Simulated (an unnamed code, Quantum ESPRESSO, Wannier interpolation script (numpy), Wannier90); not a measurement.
# 1T MoFI monolayer: anomalous Hall and Nernst conductivities from Wannier functions, part 2 of 3

How large a transverse current does the Berry curvature of 1T MoFI monolayer drive, and how does it follow the filling?

Quantum ESPRESSO and Wannier90; PBE with U = 1 eV on Mo, plane waves, spinors with spin–orbit coupling; Wannier interpolation.

So far. Step 4 (SCF on spinors): The run ends ferromagnetic, in the typed pattern.

## 8. Wannier90

Level of this step: PBE+U plane-wave DFT on spinors with spin-orbit coupling, PseudoDojo norm-conserving fully relativistic potentials; Wannier functions (Wannier90).

The subspace is chosen for smoothness across the zone with the frozen states kept; with no localisation steps the functions are the projections of the trial orbitals on that subspace.

Contents of w.win:

```
num_wann = 28
num_bands = 94
exclude_bands = 1-8
dis_win_max = 19.46
dis_froz_max = 3.12
dis_num_iter = 40
dis_conv_tol = 1e-7
dis_mix_ratio = 0.8
num_iter = 0
conv_tol = 1e-6
conv_window = 4
num_print_cycles = 50
guiding_centres = true
spinors = true
spn_formatted = true
write_u_matrices = true
begin projections
f=-0.000000,-0.000000,0.514181:s;d
f=0.333333,0.666667,0.577890:s;p
f=0.666667,0.333333,0.407930:s;p
end projections
begin unit_cell_cart
ang
 3.68637253 0.00000000 0.00000000
 -1.84318626 3.19249225 -0.00000000
 0.00000000 -0.00000000 15.96000000
end unit_cell_cart
begin atoms_frac
Mo -0.00000000 -0.00000000 0.51418075
F 0.33333333 0.66666667 0.57788965
I 0.66666667 0.33333333 0.40792960
end atoms_frac
mp_grid = 4 4 1
begin kpoints
 0.0000000000 0.0000000000 0.0000000000
 0.0000000000 0.2500000000 0.0000000000
 0.0000000000 0.5000000000 0.0000000000
 ... (the rest of the uniform mesh)
end kpoints
```

On the command line:

```bash
$ OMP_NUM_THREADS=1 mpirun -n 4 wannier90.x w > wannier90.out
```

Log:

```text
[excerpt: banners, tables of k-points and intermediate centres left out]
                                    SYSTEM
                                    ------
                              Lattice Vectors (Ang)
                    a_1     3.686373   0.000000   0.000000
                    a_2    -1.843186   3.192492  -0.000000
                    a_3     0.000000  -0.000000  15.960000
                   Unit Cell Volume:     187.82870  (Ang^3)
                        Reciprocal-Space Vectors (Ang^-1)
                    b_1     1.704436   0.984056   0.000000
                    b_2    -0.000000   1.968113   0.000000
                    b_3    -0.000000   0.000000   0.393683
 *----------------------------------------------------------------------------*
 |   Site       Fractional Coordinate          Cartesian Coordinate (Ang)     |
 +----------------------------------------------------------------------------+
 | mo   1   0.00000   0.00000   0.51418   |    0.00000  -0.00000   8.20632    |
 | f    1   0.33333   0.66667   0.57789   |   -0.00000   2.12833   9.22312    |
 | i    1   0.66667   0.33333   0.40793   |    1.84319   1.06416   6.51056    |
 *----------------------------------------------------------------------------*
                                ------------
[... cut ...]
  WF centre and spread   10  ( -0.000000,  0.008214,  8.111011 )     1.50012425
  WF centre and spread   11  ( -0.000000,  0.017430,  8.132798 )     1.38302038
  WF centre and spread   12  ( -0.000000, -0.008317,  8.111012 )     1.50009621
  WF centre and spread   13  ( -0.000017,  2.128338,  9.217467 )     0.49377641
  WF centre and spread   14  ( -0.000017,  2.128338,  9.217551 )     0.50444976
  WF centre and spread   15  ( -0.000000,  2.128328,  9.205342 )     0.58735059
  WF centre and spread   16  ( -0.000000,  2.128328,  9.207882 )     0.58624750
  WF centre and spread   17  (  0.000012,  2.132981,  9.197437 )     0.59789032
  WF centre and spread   18  (  0.000012,  2.133403,  9.202115 )     0.58050216
  WF centre and spread   19  ( -0.000001,  2.123598,  9.197437 )     0.59788798
  WF centre and spread   20  ( -0.000001,  2.123175,  9.202114 )     0.58049912
  WF centre and spread   21  (  1.843203,  1.064154,  6.528474 )     1.38819945
  WF centre and spread   22  (  1.843203,  1.064154,  6.529432 )     1.38480237
  WF centre and spread   23  (  1.843187,  1.064164,  6.493286 )     2.36926854
  WF centre and spread   24  (  1.843187,  1.064164,  6.508988 )     2.26509388
  WF centre and spread   25  (  1.843169,  1.052319,  6.528309 )     2.08294488
  WF centre and spread   26  (  1.843169,  1.058407,  6.515595 )     2.06938405
  WF centre and spread   27  (  1.843187,  1.076776,  6.528308 )     2.08301036
  WF centre and spread   28  (  1.843187,  1.070265,  6.515594 )     2.06941712
  Sum of centres and spreads ( 14.745492, 25.538813,225.393681 )    40.00226981
         Spreads (Ang^2)       Omega I      =    29.350852266
        ================       Omega D      =     0.075725496
                               Omega OD     =    10.575692051
    Final Spread (Ang^2)       Omega Total  =    40.002269813
 Writing checkpoint file w.chk... done
 *---------------------------------------------------------------------------*
 |                               PLOTTING                                    |
 *---------------------------------------------------------------------------*
 *===========================================================================*
 *===========================================================================*
 All done: wannier90 exiting
```

Wannier90's subspace iteration was stopped at its cap, which is common practice; the check of the interpolation is the first test of the model.

Read from the output:

| Quantity | Value |
| --- | --- |
| gauge-invariant spread | 29.35 Å² |
| diagonal spread | 0.07573 Å² |
| off-diagonal spread | 10.58 Å² |
| total spread | 40.00 Å² |

## 9. Check of the interpolation

Before any sum the model is held against the path.

Contents of w.win:

```
(the same file with)
geninterp = true
```

On the command line:

```bash
$ OMP_NUM_THREADS=1 postw90.x w > geninterp.out
```

Log:

```text
[excerpt: banners, tables of k-points and intermediate centres left out]
                                    SYSTEM
                                    ------
                              Lattice Vectors (Ang)
                    a_1     3.686373   0.000000   0.000000
                    a_2    -1.843186   3.192492  -0.000000
                    a_3     0.000000  -0.000000  15.960000
                   Unit Cell Volume:     187.82870  (Ang^3)
                        Reciprocal-Space Vectors (Ang^-1)
                    b_1     1.704436   0.984056   0.000000
                    b_2    -0.000000   1.968113   0.000000
                    b_3    -0.000000   0.000000   0.393683
 *----------------------------------------------------------------------------*
 |   Site       Fractional Coordinate          Cartesian Coordinate (Ang)     |
 +----------------------------------------------------------------------------+
 | mo   1   0.00000   0.00000   0.51418   |    0.00000  -0.00000   8.20632    |
 | f    1   0.33333   0.66667   0.57789   |   -0.00000   2.12833   9.22312    |
 | i    1   0.66667   0.33333   0.40793   |    1.84319   1.06416   6.51056    |
 *----------------------------------------------------------------------------*
 *-------------------------------- POSTW90 -----------------------------------*
 |  Number of Wannier Functions               :                28             |
 |  Number of electrons per state             :                 1             |
 |  Scissor shift applied to conduction bands :             0.000             |
 |  Number of valence bands                   :       not defined             |
 |  Fermi energy (eV)                         :             0.000             |
 |  Output verbosity (1=low, 5=high)          :                 1             |
[... cut ...]
 *----------------------------------------------------------------------------*
 *----------------------------------------------------------------------------*
 *------------------------Generic Band Interpolation--------------------------*
 |  Compute Properties at given k-points      :                 T             |
 |  Calculate band gradients                  :                 F             |
 |  Write data into a single file             :                 T             |
 *----------------------------------------------------------------------------*
 *---------------------------------- K-MESH ----------------------------------*
 +----------------------------------------------------------------------------+
 |                    Distance to Nearest-Neighbour Shells                    |
 |                    ------------------------------------                    |
 |          Shell             Distance (Ang^-1)          Multiplicity         |
 |          -----             -----------------          ------------         |
 +----------------------------------------------------------------------------+
 | The b-vectors are chosen automatically                                     |
 | The following shells are used:                       1,  2                 |
 +----------------------------------------------------------------------------+
 |                        Shell   # Nearest-Neighbours                        |
 |                        -----   --------------------                        |
 |                          1               2                                 |
 |                          2               6                                 |
 +----------------------------------------------------------------------------+
 | Completeness relation is fully satisfied [Eq. (B1), PRB 56, 12847 (1997)]  |
 +----------------------------------------------------------------------------+
 |                  b_k Vectors (Ang^-1) and Weights (Ang^2)                  |
 |                  ----------------------------------------                  |
 |            No.         b_k(x)      b_k(y)      b_k(z)        w_b           |
 |            ---        --------------------------------     --------        |
 +----------------------------------------------------------------------------+
 |                           b_k Directions (Ang^-1)                          |
 |                           -----------------------                          |
 |            No.           x           y           z                         |
 |            ---        --------------------------------                     |
 +----------------------------------------------------------------------------+
 Reading restart information from file w.chk :
 written on   at 21:50:32 ... done
 *---------------------------------------------------------------------------*
 |                      Generic Band Interpolation routines                  |
 *---------------------------------------------------------------------------*
 |                                All done.                                  |
 *---------------------------------------------------------------------------*
 *===========================================================================*
 *===========================================================================*
 All done: postw90 exiting
```

Hardware: 1 MPI rank.

Wannier model against the run's bands. Electronic bands along the path, in eV, zero at the Fermi level; # counts the bands kept:

```tsv
point	#7	#8	#9	#10	#11	#12	#13	#14
Γ	-1.97	-1.95	-1.94	-0.34	-0.19	0.21	1.15	1.17
halfway	-2.23	-1.44	-1.31	-0.50	0.36	0.51	0.71	1.19
M	-2.46	-1.23	-1.03	-0.77	1.03	1.16	1.25	1.28
halfway	-2.08	-1.36	-1.07	-0.37	0.56	0.89	1.07	1.43
K	-1.68	-1.56	-1.08	-0.09	0.14	0.74	1.02	1.08
halfway	-2.04	-1.61	-1.15	-0.24	0.34	0.62	0.83	0.94
Γ	-1.97	-1.95	-1.94	-0.34	-0.19	0.21	1.15	1.17
```

The same for DFT:

```tsv
point	#7	#8	#9	#10	#11	#12	#13	#14
Γ	-1.97	-1.95	-1.94	-0.34	-0.19	0.21	1.15	1.17
M	-2.46	-1.23	-1.03	-0.77	1.03	1.16	1.25	1.28
K	-1.69	-1.59	-1.08	-0.09	0.20	0.80	0.97	1.07
Γ	-1.97	-1.95	-1.94	-0.34	-0.19	0.21	1.15	1.17
```

This step gave:

```yaml
miss_along_the_path_near_the_fermi_energy_r_m_s: 0.0274 eV
miss_along_the_path_near_the_fermi_energy_largest: 0.1623 eV
```

## 10. Hall conductivity by postw90

postw90 sums the same curvature point by point at zero temperature, here on a coarse mesh as a check of size and sign.

Contents of w.win:

```
(the same file with)
berry = true
berry_task = ahc
berry_kmesh = 48 48 1
fermi_energy_min = 0.1329
fermi_energy_max = 2.1329
fermi_energy_step = 0.1
```

On the command line:

```bash
$ OMP_NUM_THREADS=1 mpirun -n 4 postw90.x w > ahc.out
```

Log:

```text
[excerpt: banners, tables of k-points and intermediate centres left out]
                                    SYSTEM
                                    ------
                              Lattice Vectors (Ang)
                    a_1     3.686373   0.000000   0.000000
                    a_2    -1.843186   3.192492  -0.000000
                    a_3     0.000000  -0.000000  15.960000
                   Unit Cell Volume:     187.82870  (Ang^3)
                        Reciprocal-Space Vectors (Ang^-1)
                    b_1     1.704436   0.984056   0.000000
                    b_2    -0.000000   1.968113   0.000000
                    b_3    -0.000000   0.000000   0.393683
 *----------------------------------------------------------------------------*
 |   Site       Fractional Coordinate          Cartesian Coordinate (Ang)     |
 +----------------------------------------------------------------------------+
 | mo   1   0.00000   0.00000   0.51418   |    0.00000  -0.00000   8.20632    |
 | f    1   0.33333   0.66667   0.57789   |   -0.00000   2.12833   9.22312    |
 | i    1   0.66667   0.33333   0.40793   |    1.84319   1.06416   6.51056    |
 *----------------------------------------------------------------------------*
 *-------------------------------- POSTW90 -----------------------------------*
 |  Number of Wannier Functions               :                28             |
 |  Number of electrons per state             :                 1             |
 |  Scissor shift applied to conduction bands :             0.000             |
 |  Number of valence bands                   :       not defined             |
 |  Fermi energy     :      21 steps from    0.133 to    2.133 eV             |
 |  Output verbosity (1=low, 5=high)          :                 1             |
[... cut ...]
 ==========     0.0487     0.1577  -141.3941
 Fermi energy (ev):    1.1329
  Points triggering refinement:    0( 0.00%)
 AHC (S/cm)       x          y          z
 ==========     0.0298     0.0880   -89.3595
 Fermi energy (ev):    1.2329
  Points triggering refinement:    0( 0.00%)
 AHC (S/cm)       x          y          z
 ==========     0.0448    -0.4857   -56.3504
 Fermi energy (ev):    1.3329
  Points triggering refinement:    0( 0.00%)
 AHC (S/cm)       x          y          z
 ==========     0.0604     0.1673   -47.9227
 Fermi energy (ev):    1.4329
  Points triggering refinement:    0( 0.00%)
 AHC (S/cm)       x          y          z
 ==========     0.0104    -0.0490   -76.1632
 Fermi energy (ev):    1.5329
  Points triggering refinement:    0( 0.00%)
 AHC (S/cm)       x          y          z
 ==========     0.0010     0.6042  -254.3678
 Fermi energy (ev):    1.6329
  Points triggering refinement:    1( 0.04%)
 AHC (S/cm)       x          y          z
 ==========    -0.1391     0.3835  -283.0494
 Fermi energy (ev):    1.7329
  Points triggering refinement:    0( 0.00%)
 AHC (S/cm)       x          y          z
 ==========     0.3113     0.1518  -144.1984
 Fermi energy (ev):    1.8329
  Points triggering refinement:   19( 0.82%)
 AHC (S/cm)       x          y          z
 ==========     0.0481     0.5384  -131.7923
 Fermi energy (ev):    1.9329
  Points triggering refinement:   23( 1.00%)
 AHC (S/cm)       x          y          z
 ==========    -0.3019     0.6523  -218.1419
 Fermi energy (ev):    2.0329
  Points triggering refinement:   12( 0.52%)
 AHC (S/cm)       x          y          z
 ==========     0.0642    -0.3592  -111.3107
 Fermi energy (ev):    2.1329
  Points triggering refinement:   10( 0.43%)
 AHC (S/cm)       x          y          z
 ==========     0.1265     0.0738  -132.2809
 *===========================================================================*
 *===========================================================================*
 All done: postw90 exiting
```

Hardware: 4 MPI ranks.

T = 0 K, mesh [48, 48, 1]. The anomalous Hall conductivity, xy by shift of the Fermi energy, zero at the Fermi energy typed for the model:

```tsv
shift of the Fermi energy (eV)	anomalous Hall conductivity, xy (e²/h)
-1.000	-0.006
-0.900	0.017
-0.800	0
-0.700	-0.007
-0.600	-0.012
-0.500	-0.016
-0.400	-0.027
-0.300	-0.566
-0.200	-0.806
-0.100	-0.583
0.000	-0.368
0.100	-0.232
0.200	-0.197
0.300	-0.314
0.400	-1.05
0.500	-1.17
0.600	-0.594
0.700	-0.543
0.800	-0.899
0.900	-0.459
1.000	-0.545
```

The scan is centred on the Fermi energy typed for the model. At zero temperature and on this coarse mesh it is a rough check: at zero shift it gives -0.368 against -0.487 from the script's dense sum, whose Fermi energy is moved by -45 meV.

(Part 2 of 3 ends here.)

[Logs and program files are shortened in this print: banners, set-up blocks, solver, clock and traceback lines can be left out without a mark of their own.]

[Logs are printed without paths, hosts, clocks, repeated set-up lines and the standing remarks that a program may print on its own settings, such as how far it seeks lower states.]

[Hosts, paths, dates, database ids (printed as entryN), source tags and the programs' standing remarks are cut or masked in the printed files.]

[Where a cell is said to come from a database of computed structures, the database is the Materials Project.]

[Lattice constants of own cells that a recipe calls measured were typed without a cited source.]

[This study's Quantum ESPRESSO runs used version 7.5.]
